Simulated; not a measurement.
# Simulated STM of Al(110)-(3x1)-Tl surface alloy, part 3 of 3

Wanted: filled- and empty-state images of Al(110)-(3x1)-Tl surface alloy.

Plane-wave DFT, LDA, built-in PAW (the session's first sound run).

So far, work function, upper face (eV): step 2 (relaxing the slab) 4.13.

## (3) Images and spectra (continued)

Level of this step: plane-wave DFT, LDA, built-in PAW; Tersoff-Hamann images.

Band density in the cb plane at fractional x = 0.000, with atoms of Al and Tl within 0.2 Å of it.

Ten steps, logarithmic in the rise over the least value, from '0' (0.00 × 1e-2 Å⁻³) to '9' (1.57 × 1e-2 Å⁻³), each cell a mean:
```
46899867888986679999778998653210000000000000
45789988888888888888899997643210000000000000
35678888777788888777899987543210000000000000
34577887777788888767778876543210000000000000
34678887777788988766677877643210000000000000
35688888888888888876667887654210000000000000
35789867888887678877668977764210000000000000
35789766888886568887668867764310000000000000
35789877888887678877668977764210000000000000
34678888877888898876667887654210000000000000
34577887777788988766677877643210000000000000
34577887777788887777788876543210000000000000
35678988877888888778899987643210000000000000
45789988888887788888889998643210000000000000
46899867898986679999768998653210000000000000
46899866888986679998767998753210000000000000
46799977888888889988778998653210000000000000
45789988877889998888889997653210000000000000
35678887777789987778899987643210000000000000
35678888777789988778899987643210000000000000
45789988877889998888889997653210000000000000
46799977888887789998768998653210000000000000
46899866898986679998767998753210000000000000
```
Columns run along c (16.0 Å, from fractional 0.27 to 0.95 of the cell), rows up along b (8.6 Å). Atoms in or near the plane, at fractional coordinates: Al at (0.36, 0.00), Al at (0.36, 0.33), Al at (0.36, 0.67), Al at (0.48, 0.00), Al at (0.48, 0.33), Al at (0.48, 0.67), Al at (0.60, 0.01), Al at (0.60, 0.32), Tl at (0.62, 0.67).

Band density in the cb plane at fractional x = 0.000, with atoms of Al and Tl within 0.2 Å of it.

Ten steps, logarithmic in the rise over the least value, from '0' (0.00 × 1e-2 Å⁻³) to '9' (4.89 × 1e-2 Å⁻³), each cell a mean:
```
46899867899986679999778998653210000000000000
46799988888888889888899997653210000000000000
45789998877888988878889987643210000000000000
45688988777788988777778887654210000000000000
45689998777889998877777888764311000000000000
45789988888898899887667888865321000000000000
46799867899997679987668878875421000000000000
46799866899986579987678878875421000000000000
46799877899997789987668888875421000000000000
45789988888888899877777888765321000000000000
45688998777888998777777887754310000000000000
45688988777788888777788887653210000000000000
45789998878888988888899987643210000000000000
46799988888988789888889998653210000000000000
46899866899986679999768998653210000000000000
46899866899986679998767998653210000000000000
45789987888998789998778998653210000000000000
35689998888899988888889987643210000000000000
35678888777888888877889987543110000000000000
35678988777888888878889987543110000000000000
35789998888899898888889987643210000000000000
46799977889997789998778998653210000000000000
46899866899986679998767998653210000000000000
```
Columns run along c (16.0 Å, from fractional 0.27 to 0.95 of the cell), rows up along b (8.6 Å). Atoms in or near the plane, at fractional coordinates: Al at (0.36, 0.00), Al at (0.36, 0.33), Al at (0.36, 0.67), Al at (0.48, 0.00), Al at (0.48, 0.33), Al at (0.48, 0.67), Al at (0.60, 0.01), Al at (0.60, 0.32), Tl at (0.62, 0.67).

By hand: a state at energy E under a flat barrier decays with κ = 0.512 √(barrier in eV) Å⁻¹. For the window at +0.05 V the mean barrier is 4.08 − (+0.03) = 4.05 eV, so κ = 1.03 Å⁻¹ for states at the zone centre; the fit gives 1.17 Å⁻¹. It is larger, as for states with momentum along the surface, which decay faster.

Over the biases and setpoints the corrugation runs from 0.34 to 2.3 Å.

## (4) Varying the input

A run with a changed input: it repeats the earlier run that gave the images with kpoints.mp_grid.grid from [16, 8, 1] to [4, 2, 1]; its output block differs too.

The input, input.yaml:

```yaml
crystal:
  lattice:
    - [4.05, 0.0, 0.0]
    - [0.0, 8.5913473914, 0.0]
    - [0.0, 0.0, 23.4115649276]
  atoms:
    - { symbol: Al, position: [0.0, 1.7e-09, 0.3630684248] }
    - { symbol: Al, position: [0.0, 0.3333333317, 0.3630684248] }
    - { symbol: Al, position: [0.0, 0.6666666667, 0.3630684248] }
    - { symbol: Al, position: [0.5, 0.1666666667, 0.42423013] }
    - { symbol: Al, position: [0.5, 0.5000000017, 0.42423013] }
    - { symbol: Al, position: [0.5, 0.8333333317, 0.42423013] }
    - { symbol: Al, position: [0.0, -0.001611264, 0.4804628444] }
    - { symbol: Al, position: [0.0, 0.3349445973, 0.4804628444] }
    - { symbol: Al, position: [0.0, 0.6666666667, 0.4838179304] }
    - { symbol: Al, position: [0.5, 0.1666666667, 0.5398980194] }
    - { symbol: Al, position: [0.5, 0.4981028165, 0.5419143719] }
    - { symbol: Al, position: [0.5, 0.8352305168, 0.5419143719] }
    - { symbol: Al, position: [0.0, 0.0088111689, 0.5956277411] }
    - { symbol: Al, position: [0.0, 0.3245221644, 0.5956277411] }
    - { symbol: Tl, position: [0.0, 0.6666666667, 0.622227739] }
kpoints:
  mp_grid: { grid: [4, 2, 1] }
hamiltonian:
  xc: lda
scf:
  occupations: { method: fermi_dirac, width: 0.05 }
  convergence: { dr2_threshold: 1.0e-09 }
  n_extra_bands: 30
efield:
  axis: 3
  dipole_correction: true
  ramp_position: 0.97
  ramp_width: 0.06
output:
  band_densities: [{ e_range: [-0.4, 0] }, { e_range: [0, 0.4] }]
  write_potential: true
  write_density: true
  volumetric_format: npy
```

Command:

```console
dft run input.yaml --threads 2 --pin off --max-ram 3072MiB --backend cpu --events-out ev --progress --plain --runs-dir out
```

Numbers of over 12 decimals in the logs are rounded to 6 here.

The program printed:

```text
[...]
Crystal: 15 atoms, lattice volume = 814.604 Å³
Basis set: ecut = 420 eV, 15939 PW (Γ)
Bands: 58, of which v1, the nominal top of the filled ones, is band 28 counted from 1 (27 counted from 0)
Symmetry: 4 space group operations
[...]
k-points: 6 of 8
[...]
SCF iter   1: F=—  HF=-18322.430812 eV  |F-HF|=—  |Δ(HF+E_count)|=         —  Δρ=2.57e-3  dr2=3.63e-1  ethr=1.77e-3  p=0.004 e·Å  D=8.19e-4 V/Å  ΔV_dip=-0.02 eV  dr2_dipole=3.63e-2  V_vac-E_F(+/−)=4.24/4.26 eV  ⟨swp⟩=7.8  Hψ=1857  notcnv=0  defer=68
[...]
SCF iter  10: F=-18322.384526 eV  HF=-18322.384526 eV  |F-HF|=1.20e-10  |Δ(HF+E_count)|=   2.14e-9  Δρ=9.58e-8  dr2=1.41e-10  ethr=1.82e-12  p=0.010 e·Å  D=2.19e-3 V/Å  ΔV_dip=-0.05 eV  dr2_dipole=5.93e-12  V_vac-E_F(+/−)=4.14/4.19 eV  ⟨swp⟩=3.0  Hψ=721  notcnv=0
SCF 1 converged in 10 iterations: F = -18322.384526 eV  dr2 = 1.41e-10
[...]
SCF converged after 10 iterations
Free energy (F): -18322.384526 eV
[...]
Internal energy: -18322.348736 eV  (E = F + TS)
E sigma→0 (E₀):  -18322.366631 eV
Entropy (-TS):   -0.035789 eV (-2.386 meV/atom)
Fermi energy:    -0.275146 eV
Dipole field:    D = 0.002196 V/Å  (p = 0.009884 e·Å, saw-weighted, corrected)
Work function:   Φ+ = 4.1399 eV   Φ− = 4.1913 eV
[...]
--- Band table (eV; the first three rows and the last of 6) ---
  k-point 0: bands = [... 24 lower, -0.8253, -0.7578, -0.5791, 0.4417, 0.6391, 0.6525, 0.9316, 0.9354, ... 26 higher]
  k-point 1: bands = [... 24 lower, -0.5590, -0.4471, -0.1931, 0.2879, 0.9815, 1.2686, 1.3357, 1.3566, ... 26 higher]
  k-point 2: bands = [... 24 lower, -1.2032, -1.0744, -0.6710, -0.2517, 0.0125, 0.2155, 0.3199, 1.2430, ... 26 higher]
  k-point 5: bands = [... 24 lower, -1.7546, -1.7042, -1.3808, -0.7689, -0.0715, 0.2169, 0.4920, 0.7264, ... 26 higher]
--- Band densities, each state counted as filled ---
  window                                       electrons  max residual (eV)  cut levels
  e_range: [-0.4, 0]                            2.250000             2.9e-6           0
  e_range: [0, 0.4]                             2.250000             1.0e-4           0
```

Elapsed: 28 s, on 2 threads of Arm Neoverse N1, shared host; peak memory 0.96 GiB.

| quantity | this run | earlier run | difference |
| --- | --- | --- | --- |
| work function, upper face (eV) | 4.140 | 4.077 | 0.063 |
| work function, lower face (eV) | 4.191 | 4.142 | 0.050 |
| dipole along the normal (e·Å) | 0.009884 | 0.01251 | -0.0026 |
| decay constant at -0.4 V (Å⁻¹) | 1.119 | 1.137 | -0.018 |
| corrugation at -0.4 V, setpoint from 3.5 Å (Å) | 0.5398 | 0.3430 | 0.20 |
| decay constant at +0.4 V (Å⁻¹) | 1.046 | 1.078 | -0.032 |
| corrugation at +0.4 V, setpoint from 3.5 Å (Å) | 0.6715 | 0.6976 | -0.026 |

What moves beyond 0.01 in its unit (for the dipole 0.5 % and 5e-5 e·Å, for corrugations under 0.1 Å a tenth of their size): dipole along the normal (-0.00262 e·Å), corrugation at -0.4 V, setpoint from 3.5 Å (+0.197 Å), work function, upper face (+0.0632 eV), work function, lower face (+0.0496 eV) and decay constant at +0.4 V (-0.0321 Å⁻¹), among others.

The change shows in the results, which are not taken further.

## (5) A changed input

This step: plane-wave DFT, LDA, built-in PAW; Tersoff-Hamann images, but for the change named below.

An input spoilt on purpose, to show how the run answers: it repeats the earlier run that gave the images with hamiltonian.xc from xc to Xc, and scf.max_iter set to 80; its output block differs too.

Edit input.yaml of step 4 so:

```diff
@@ -22,5 +22,5 @@
 kpoints:
-  mp_grid: { grid: [4, 2, 1] }
+  mp_grid: { grid: [16, 8, 1] }
 hamiltonian:
-  xc: lda
+  Xc: lda
 scf:
@@ -29,2 +29,3 @@
   n_extra_bands: 30
+  max_iter: 80
 efield:
```

The program printed:

```text
Error: YAML parse error: error: line 25 column 3: unknown field `Xc`, expected one of xc, dispersion, noncollinear_xc, pseudopotentials, hubbard, deformation_potential_offset, integrals
  --> <input>:25:3
   |
23 |   mp_grid: { grid: [16, 8, 1] }
24 | hamiltonian:
25 |   Xc: lda
   |   ^ unknown field `Xc`, expected one of xc, dispersion, noncollinear_xc, pseudopotentials, hubbard, deformation_potential_offset, integrals
26 | scf:
27 |   occupations: { method: fermi_dirac, width: 0.05 }
   |
```

Wall time 0.03 s (2 threads); peak memory 0.02 GiB.

The input was rejected at the start.

The program's message: “Error: YAML parse error: error: line 25 column 3: unknown field `Xc`, expected one of xc, dispersion, noncollinear_xc, pseudopotentials, hubbard, deformation_potential_offset, integrals”

A key was misspelt on purpose.

## (6) Results

| Item | Value |
| --- | --- |
| work function | 4.08 eV |
| filled states, sample bias -0.05 V, setpoint the mean density at 3.5 Å | corrugation 2.3 Å, highest 1.2 Å off the nearest upper atom (Tl) |
| filled states, sample bias -0.4 V, setpoint the mean density at 3.5 Å | corrugation 0.34 Å, highest over Tl |
| filled states, sample bias -1.2 V, setpoint the mean density at 3.5 Å | corrugation 0.64 Å, highest over Tl |
| empty states, sample bias +0.05 V, setpoint the mean density at 3.5 Å | corrugation 1.7 Å, highest over Tl |
| empty states, sample bias +0.4 V, setpoint the mean density at 3.5 Å | corrugation 0.70 Å, highest over Tl |
| empty states, sample bias +1.2 V, setpoint the mean density at 3.5 Å | corrugation 0.73 Å, highest over Tl |

In words: The bright spots lie over a site between the upper atoms or, by bias and height, over Tl in the filled states and over Tl in the empty states, with corrugations from 0.34 to 2.3 Å. Between 3 and 5 Å the density falls as exp(−2κz) with κ from 1.05 to 1.17 Å⁻¹, so the current drops by a factor of 8.2 to 10 per ångström. Windows of 0.1 eV or less hold few states of the mesh, so their images are sensitive to sampling. The Tersoff-Hamann model takes an s-wave tip and leaves out forces between tip and sample. The in-plane cell was held at the value typed in, not relaxed. Spin-orbit coupling is left out, which matters for the bands of elements this heavy.

[Logs are printed without paths, hosts, clocks, repeated set-up lines and the standing remarks that a program may print on its own settings, such as how far it seeks lower states.]

[Hosts, paths, dates, database ids (printed as entryN), source tags and the programs' standing remarks are cut or masked in the printed files.]
